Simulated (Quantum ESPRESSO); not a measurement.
# SrTiO3(001), SrO on both faces: a series in the number of cells, part 14 of 16

Aim: how the results for SrTiO3(001), SrO on both faces change with the number of cells.

Quantum ESPRESSO 7.5; plane-wave DFT, PBE, GBRV ultrasoft pseudopotentials.

So far. Step 17 (Relaxing the ions, 3 cells): The relaxation lowers the energy by 22 meV an atom. Step 21 (Relaxation with pw.x, 4 cells): The relaxation lowers the energy by 17 meV an atom.

### Step 25. Relaxing the ions, 5 cells

System of this step: SrTiO3(001), SrO on both faces, 5 cells. The cell holds 27 atoms: 6 Sr, 16 O and 5 Ti. Cell: a = 3.937 Å, b = 3.937 Å, c = 35.671 Å, α = 90.0°, β = 90.0°, γ = 90.0°. It derives from SrTiO3. Vacuum lies along c.

Contents of m4.relax.in:

```
&control
  prefix = 'm4.relax'
  outdir = './out'
  pseudo_dir = './pseudo'
  nstep = 90
  forc_conv_thr = 6e-05
  calculation = 'relax'
  etot_conv_thr = 1e-07
/
&system
  ibrav = 0
  nat = 27
  ntyp = 3
  ecutwfc = 40
  ecutrho = 200
  occupations = 'fixed'
/
&electrons
  conv_thr = 1e-10
  mixing_beta = 0.4
  electron_maxstep = 120
/
&ions
/
ATOMIC_SPECIES
  Sr  87.6200  sr_pbe_v1.uspp.F.UPF
  O   15.9990  o_pbe_v1.2.uspp.F.UPF
  Ti  47.8670  ti_pbe_v1.4.uspp.F.UPF
CELL_PARAMETERS angstrom
  3.93683456500000 0.00000000000000 0.00000000000000
  0.00000000000000 3.93683456500000 0.00000000000000
  0.00000000000000 0.00000000000000 35.67131826662437
ATOMIC_POSITIONS crystal
  Sr  0.000000000000 0.000000000000 0.224089635854
  O   0.500000000000 0.500000000000 0.224089635854
  Ti  0.500000000000 0.500000000000 0.279271708683
  O   0.500000000000 0.000000000000 0.279271708683
  O   0.000000000000 0.500000000000 0.279271708683
  Sr  0.000000000000 0.000000000000 0.334453781513
  O   0.500000000000 0.500000000000 0.334453781513
  Ti  0.500000000000 0.500000000000 0.389635854342
  O   0.500000000000 0.000000000000 0.389635854342
  O   0.000000000000 0.500000000000 0.389635854342
  Sr  0.000000000000 0.000000000000 0.444817927171
  O   0.500000000000 0.500000000000 0.444817927171
  Ti  0.500000000000 0.500000000000 0.500000000000
  O   0.500000000000 0.000000000000 0.500000000000
  O   0.000000000000 0.500000000000 0.500000000000
  Sr  0.000000000000 0.000000000000 0.555182072829
  O   0.500000000000 0.500000000000 0.555182072829
  Ti  0.500000000000 0.500000000000 0.610364145658
  O   0.500000000000 0.000000000000 0.610364145658
  O   0.000000000000 0.500000000000 0.610364145658
  Sr  0.000000000000 0.000000000000 0.665546218487
  O   0.500000000000 0.500000000000 0.665546218487
  Ti  0.500000000000 0.500000000000 0.720728291317
  O   0.500000000000 0.000000000000 0.720728291317
  O   0.000000000000 0.500000000000 0.720728291317
  Sr  0.000000000000 0.000000000000 0.775910364146
  O   0.500000000000 0.500000000000 0.775910364146
K_POINTS automatic
  4 4 1 0 0 0
```

Started as:

```console
OMP_NUM_THREADS=1 mpirun -n 8 pw.x -nk 1 -in m4.relax.in > m4.relax.out
```

Log:

```text
[banner, memory and clock lines left out]
Program PWSCF v.7.5 starts
[...]
Message from routine setup:
[...]
number of electrons       =       216.00
     number of Kohn-Sham states=          108
     kinetic-energy cutoff     =      40.0000  Ry
     charge density cutoff     =     200.0000  Ry
[...]
number of k points=     6
[...]
Dense  grid:   178227 G-vectors     FFT dimensions: (  36,  36, 320)
[...]
negative rho (up, down):  3.908E-01 0.000E+00
     Starting wfcs are  192 randomized atomic wfcs
[...]
negative rho (up, down):  3.823E-01 0.000E+00
[...]
estimated scf accuracy    <     247.60647520 Ry
[...]
negative rho (up, down):  3.724E-01 0.000E+00
[...]
estimated scf accuracy    <   36817.37856243 Ry
[...]
negative rho (up, down):  3.705E-01 0.000E+00
[...]
estimated scf accuracy    <    6553.97391357 Ry
[...]
negative rho (up, down):  3.751E-01 0.000E+00
[...]
estimated scf accuracy    <      31.40072975 Ry
[...]
negative rho (up, down):  3.783E-01 0.000E+00
[...]
estimated scf accuracy    <      10.82392549 Ry
[...]
negative rho (up, down):  3.863E-01 0.000E+00
[...]
estimated scf accuracy    <       6.04183212 Ry
[...]
negative rho (up, down):  3.873E-01 0.000E+00
[...]
estimated scf accuracy    <       1.53678472 Ry
[...]
negative rho (up, down):  3.890E-01 0.000E+00
[...]
estimated scf accuracy    <       0.93206386 Ry
[...]
negative rho (up, down):  3.931E-01 0.000E+00
[...]
estimated scf accuracy    <       1.00231053 Ry
[...]
negative rho (up, down):  3.936E-01 0.000E+00
[...]
estimated scf accuracy    <       0.58141313 Ry
[...]
negative rho (up, down):  3.980E-01 0.000E+00
[...]
estimated scf accuracy    <       0.53153689 Ry
[...]
negative rho (up, down):  3.973E-01 0.000E+00
[...]
estimated scf accuracy    <       2.42338068 Ry
[...]
negative rho (up, down):  3.950E-01 0.000E+00
[...]
estimated scf accuracy    <       0.16920400 Ry
[...]
negative rho (up, down):  3.935E-01 0.000E+00
[...]
estimated scf accuracy    <       0.05421874 Ry
[...]
negative rho (up, down):  3.940E-01 0.000E+00
[...]
estimated scf accuracy    <       0.07250901 Ry
[...]
negative rho (up, down):  3.942E-01 0.000E+00
[...]
estimated scf accuracy    <       0.00615231 Ry
[...]
negative rho (up, down):  3.956E-01 0.000E+00
[...]
estimated scf accuracy    <       0.00152221 Ry
[...]
negative rho (up, down):  3.965E-01 0.000E+00
[...]
estimated scf accuracy    <       0.00054951 Ry
[...]
negative rho (up, down):  3.968E-01 0.000E+00
[...]
estimated scf accuracy    <       0.00005457 Ry
[...]
negative rho (up, down):  3.968E-01 0.000E+00
[...]
estimated scf accuracy    <       0.00003471 Ry
[...]
negative rho (up, down):  3.967E-01 0.000E+00
[...]
estimated scf accuracy    <       0.00000416 Ry
[...]
negative rho (up, down):  3.968E-01 0.000E+00
[...]
estimated scf accuracy    <       0.00000348 Ry
[...]
negative rho (up, down):  3.969E-01 0.000E+00
[...]
estimated scf accuracy    <       0.00000046 Ry
[...]
negative rho (up, down):  3.969E-01 0.000E+00
[...]
estimated scf accuracy    <       0.00000025 Ry
[...]
negative rho (up, down):  3.969E-01 0.000E+00
[...]
estimated scf accuracy    <       0.00000002 Ry
[...]
negative rho (up, down):  3.969E-01 0.000E+00
[...]
estimated scf accuracy    <       0.00000004 Ry
[...]
negative rho (up, down):  3.969E-01 0.000E+00
[...]
estimated scf accuracy    <          1.3E-09 Ry
[...]
negative rho (up, down):  3.969E-01 0.000E+00
[...]
estimated scf accuracy    <          7.2E-10 Ry
[...]
negative rho (up, down):  3.969E-01 0.000E+00
[...]
highest occupied level (ev):     4.8806
!    total energy              =   -1537.67095598 Ry
     estimated scf accuracy    <          6.0E-11 Ry
[...]
one-electron contribution =  -20019.28776109 Ry
     hartree contribution      =   10089.13222366 Ry
     xc contribution           =    -317.54050588 Ry
     ewald contribution        =    8710.02508734 Ry
     convergence has been achieved in  29 iterations
     negative rho (up, down):  3.969E-01 0.000E+00
[...]
Total force =     0.098630     Total SCF correction =     0.000016
[...]
negative rho (up, down):  3.937E-01 0.000E+00
[...]
negative rho (up, down):  3.935E-01 0.000E+00
[...]
estimated scf accuracy    <       0.00227350 Ry
[...]
negative rho (up, down):  3.935E-01 0.000E+00
[...]
estimated scf accuracy    <       0.00333913 Ry
[...]
negative rho (up, down):  3.935E-01 0.000E+00
[...]
estimated scf accuracy    <       0.00009290 Ry
[...]
negative rho (up, down):  3.934E-01 0.000E+00
[...]
estimated scf accuracy    <       0.00001757 Ry
[...]
negative rho (up, down):  3.934E-01 0.000E+00
[...]
estimated scf accuracy    <       0.00000259 Ry
[...]
negative rho (up, down):  3.934E-01 0.000E+00
[...]
estimated scf accuracy    <       0.00000055 Ry
[...]
negative rho (up, down):  3.934E-01 0.000E+00
[...]
estimated scf accuracy    <       0.00000009 Ry
[...]
negative rho (up, down):  3.934E-01 0.000E+00
[...]
estimated scf accuracy    <       0.00000002 Ry
[...]
negative rho (up, down):  3.934E-01 0.000E+00
[...]
estimated scf accuracy    <          3.7E-09 Ry
[...]
negative rho (up, down):  3.934E-01 0.000E+00
[...]
estimated scf accuracy    <          1.2E-09 Ry
[...]
negative rho (up, down):  3.934E-01 0.000E+00
[...]
estimated scf accuracy    <          4.9E-10 Ry
[...]
negative rho (up, down):  3.934E-01 0.000E+00
[...]
estimated scf accuracy    <          1.8E-10 Ry
[...]
negative rho (up, down):  3.934E-01 0.000E+00
[...]
highest occupied level (ev):     4.8666
!    total energy              =   -1537.67959156 Ry
     estimated scf accuracy    <          1.0E-11 Ry
[...]
one-electron contribution =  -20025.01850896 Ry
     hartree contribution      =   10091.61806085 Ry
     xc contribution           =    -317.54824075 Ry
     ewald contribution        =    8713.26909731 Ry
     convergence has been achieved in  13 iterations
     negative rho (up, down):  3.934E-01 0.000E+00
[...]
Total force =     0.077823     Total SCF correction =     0.000008
[...]
negative rho (up, down):  3.983E-01 0.000E+00
[...]
negative rho (up, down):  3.981E-01 0.000E+00
[...]
estimated scf accuracy    <       0.00266985 Ry
[...]
negative rho (up, down):  3.980E-01 0.000E+00
[...]
highest occupied level (ev):     4.8057
!    total energy              =   -1537.68662660 Ry
     estimated scf accuracy    <          2.5E-11 Ry
[...]
one-electron contribution =  -20034.03663956 Ry
     hartree contribution      =   10095.59688010 Ry
     xc contribution           =    -317.56079793 Ry
     ewald contribution        =    8718.31393079 Ry
     convergence has been achieved in  14 iterations
     negative rho (up, down):  3.980E-01 0.000E+00
[...]
Total force =     0.059694     Total SCF correction =     0.000012
[...]
negative rho (up, down):  4.012E-01 0.000E+00
[...]
negative rho (up, down):  4.005E-01 0.000E+00
[...]
estimated scf accuracy    <       0.00576890 Ry
[...]
negative rho (up, down):  4.004E-01 0.000E+00
[...]
estimated scf accuracy    <       0.01153253 Ry
[...]
negative rho (up, down):  4.003E-01 0.000E+00
[...]
estimated scf accuracy    <       0.00020008 Ry
[...]
negative rho (up, down):  4.002E-01 0.000E+00
[...]
estimated scf accuracy    <       0.00004707 Ry
[...]
negative rho (up, down):  4.001E-01 0.000E+00
[...]
estimated scf accuracy    <       0.00000835 Ry
[...]
negative rho (up, down):  4.001E-01 0.000E+00
[...]
estimated scf accuracy    <       0.00000147 Ry
[...]
negative rho (up, down):  4.001E-01 0.000E+00
[...]
estimated scf accuracy    <       0.00000030 Ry
[...]
negative rho (up, down):  4.001E-01 0.000E+00
[...]
estimated scf accuracy    <       0.00000004 Ry
[...]
negative rho (up, down):  4.001E-01 0.000E+00
[...]
estimated scf accuracy    <       0.00000002 Ry
[...]
negative rho (up, down):  4.001E-01 0.000E+00
[...]
estimated scf accuracy    <          3.8E-09 Ry
[...]
negative rho (up, down):  4.001E-01 0.000E+00
[...]
estimated scf accuracy    <          1.3E-09 Ry
[...]
negative rho (up, down):  4.001E-01 0.000E+00
[...]
estimated scf accuracy    <          3.5E-10 Ry
[...]
negative rho (up, down):  4.001E-01 0.000E+00
[...]
highest occupied level (ev):     4.7181
!    total energy              =   -1537.69373055 Ry
     estimated scf accuracy    <          1.9E-11 Ry
[...]
one-electron contribution =  -20049.20418556 Ry
     hartree contribution      =   10102.44212217 Ry
     xc contribution           =    -317.58688934 Ry
     ewald contribution        =    8726.65522219 Ry
     convergence has been achieved in  13 iterations
     negative rho (up, down):  4.001E-01 0.000E+00
[...]
Total force =     0.038045     Total SCF correction =     0.000010
[...]
negative rho (up, down):  4.040E-01 0.000E+00
[...]
negative rho (up, down):  4.023E-01 0.000E+00
[...]
estimated scf accuracy    <       0.01131924 Ry
[...]
negative rho (up, down):  4.021E-01 0.000E+00
[...]
estimated scf accuracy    <       0.02335596 Ry
[...]
negative rho (up, down):  4.019E-01 0.000E+00
[...]
estimated scf accuracy    <       0.00055797 Ry
[...]
negative rho (up, down):  4.018E-01 0.000E+00
[...]
estimated scf accuracy    <       0.00014070 Ry
[...]
negative rho (up, down):  4.017E-01 0.000E+00
[...]
estimated scf accuracy    <       0.00002389 Ry
[...]
negative rho (up, down):  4.016E-01 0.000E+00
[...]
estimated scf accuracy    <       0.00000408 Ry
[...]
negative rho (up, down):  4.016E-01 0.000E+00
[...]
estimated scf accuracy    <       0.00000089 Ry
[...]
negative rho (up, down):  4.016E-01 0.000E+00
[...]
estimated scf accuracy    <       0.00000016 Ry
[...]
negative rho (up, down):  4.016E-01 0.000E+00
[...]
estimated scf accuracy    <       0.00000004 Ry
[...]
negative rho (up, down):  4.016E-01 0.000E+00
[...]
estimated scf accuracy    <          7.4E-09 Ry
[...]
negative rho (up, down):  4.016E-01 0.000E+00
[...]
estimated scf accuracy    <          1.0E-09 Ry
[...]
negative rho (up, down):  4.016E-01 0.000E+00
[...]
estimated scf accuracy    <          7.4E-10 Ry
[...]
negative rho (up, down):  4.016E-01 0.000E+00
[...]
highest occupied level (ev):     4.6133
!    total energy              =   -1537.69782858 Ry
     estimated scf accuracy    <          5.5E-11 Ry
[...]
one-electron contribution =  -20073.45051902 Ry
     hartree contribution      =   10113.66625982 Ry
     xc contribution           =    -317.63960384 Ry
     ewald contribution        =    8739.72603446 Ry
     convergence has been achieved in  13 iterations
     negative rho (up, down):  4.016E-01 0.000E+00
[...]
Total force =     0.026059     Total SCF correction =     0.000025
[...]
negative rho (up, down):  4.032E-01 0.000E+00
[...]
negative rho (up, down):  4.032E-01 0.000E+00
[...]
estimated scf accuracy    <       0.00021968 Ry
[...]
negative rho (up, down):  4.032E-01 0.000E+00
[...]
estimated scf accuracy    <       0.00017397 Ry
[...]
negative rho (up, down):  4.032E-01 0.000E+00
[...]
estimated scf accuracy    <       0.00001682 Ry
[...]
negative rho (up, down):  4.032E-01 0.000E+00
[...]
estimated scf accuracy    <       0.00000446 Ry
[...]
negative rho (up, down):  4.032E-01 0.000E+00
[...]
estimated scf accuracy    <       0.00000078 Ry
[...]
negative rho (up, down):  4.032E-01 0.000E+00
[...]
estimated scf accuracy    <       0.00000015 Ry
[...]
negative rho (up
[...]
negative rho (up, down):  4.067E-01 0.000E+00
[...]
negative rho (up, down):  4.067E-01 0.000E+00
[...]
estimated scf accuracy    <       0.00000732 Ry
[...]
negative rho (up, down):  4.067E-01 0.000E+00
[...]
estimated scf accuracy    <       0.00001335 Ry
[...]
negative rho (up, down):  4.067E-01 0.000E+00
[...]
estimated scf accuracy    <       0.00000015 Ry
[...]
negative rho (up, down):  4.067E-01 0.000E+00
[...]
estimated scf accuracy    <       0.00000017 Ry
[...]
negative rho (up, down):  4.067E-01 0.000E+00
[...]
estimated scf accuracy    <       0.00000004 Ry
[...]
negative rho (up, down):  4.067E-01 0.000E+00
[...]
estimated scf accuracy    <          6.9E-09 Ry
[...]
negative rho (up, down):  4.067E-01 0.000E+00
[...]
estimated scf accuracy    <          1.3E-09 Ry
[...]
negative rho (up, down):  4.067E-01 0.000E+00
[...]
estimated scf accuracy    <          1.3E-09 Ry
[...]
negative rho (up, down):  4.067E-01 0.000E+00
[...]
estimated scf accuracy    <          8.7E-11 Ry
[...]
negative rho (up, down):  4.067E-01 0.000E+00
[...]
estimated scf accuracy    <          4.4E-11 Ry
[...]
negative rho (up, down):  4.067E-01 0.000E+00
[...]
estimated scf accuracy    <          1.9E-11 Ry
[...]
negative rho (up, down):  4.067E-01 0.000E+00
[...]
highest occupied level (ev):     4.5862
!    total energy              =   -1537.69925109 Ry
     estimated scf accuracy    <          3.1E-12 Ry
[...]
one-electron contribution =  -20152.64508000 Ry
     hartree contribution      =   10153.44316705 Ry
     xc contribution           =    -317.70564218 Ry
     ewald contribution        =    8779.20830405 Ry
     convergence has been achieved in  12 iterations
     negative rho (up, down):  4.067E-01 0.000E+00
[...]
Total force =     0.001083     Total SCF correction =     0.000006
[...]
negative rho (up, down):  4.067E-01 0.000E+00
[...]
negative rho (up, down):  4.067E-01 0.000E+00
[...]
estimated scf accuracy    <       0.00001399 Ry
[...]
negative rho (up, down):  4.067E-01 0.000E+00
[...]
estimated scf accuracy    <       0.00002547 Ry
[...]
negative rho (up, down):  4.067E-01 0.000E+00
[...]
estimated scf accuracy    <       0.00000034 Ry
[...]
negative rho (up, down):  4.067E-01 0.000E+00
[...]
estimated scf accuracy    <       0.00000035 Ry
[...]
negative rho (up, down):  4.067E-01 0.000E+00
[...]
estimated scf accuracy    <       0.00000008 Ry
[...]
```

It took 57 min on 8 MPI ranks of Arm Neoverse N1, shared host; peak memory 1.6 GiB.

Relaxation path (22 of 28):

```tsv
step	energy less that of the first step (eV)	largest force (eV/Å)
1	0.0000	1.4242
2	-0.1175	1.1862
4	-0.3099	0.5415
5	-0.3656	0.3724
6	-0.3731	0.2816
7	-0.3787	0.1837
9	-0.3841	0.0281
10	-0.3843	0.0212
11	-0.3845	0.0199
13	-0.3846	0.0117
14	-0.3847	0.0106
15	-0.3847	0.0100
16	-0.3848	0.0103
18	-0.3848	0.0164
19	-0.3849	0.0147
20	-0.3849	0.0088
22	-0.3850	0.0109
23	-0.3850	0.0092
24	-0.3850	0.0083
25	-0.3850	0.0067
27	-0.3850	0.0015
28	-0.3850	0.0011
```

The atoms that moved most (Å):

```tsv
atom	dx	dy	dz	length
Sr1	0.000	0.000	0.204	0.204
Sr26	0.000	0.000	-0.204	0.204
Ti3	0.000	0.000	-0.074	0.074
Ti23	0.000	0.000	0.074	0.074
Sr6	0.000	0.000	0.055	0.055
Sr21	0.000	0.000	-0.055	0.055
O5	0.000	0.000	-0.027	0.027
O4	0.000	0.000	-0.027	0.027
```

The relaxation lowers the energy by 14 meV an atom.

Numbers from this step:

```
free energy                    : -20921.4642 eV
valence top, on the run's zero : 4.583 eV
```

(Part 14 of 16 ends here.)

[Logs are printed without paths, hosts, clocks, repeated set-up lines and the standing remarks that a program may print on its own settings, such as how far it seeks lower states.]

[Hosts, paths, dates, database ids (printed as entryN), source tags and the programs' standing remarks are cut or masked in the printed files.]

[Maps of the electrostatic potential energy from the unnamed code leave out the sawtooth potential of an applied field or a dipole correction, so their vacuum need not be flat; planar profiles and work functions include it.]
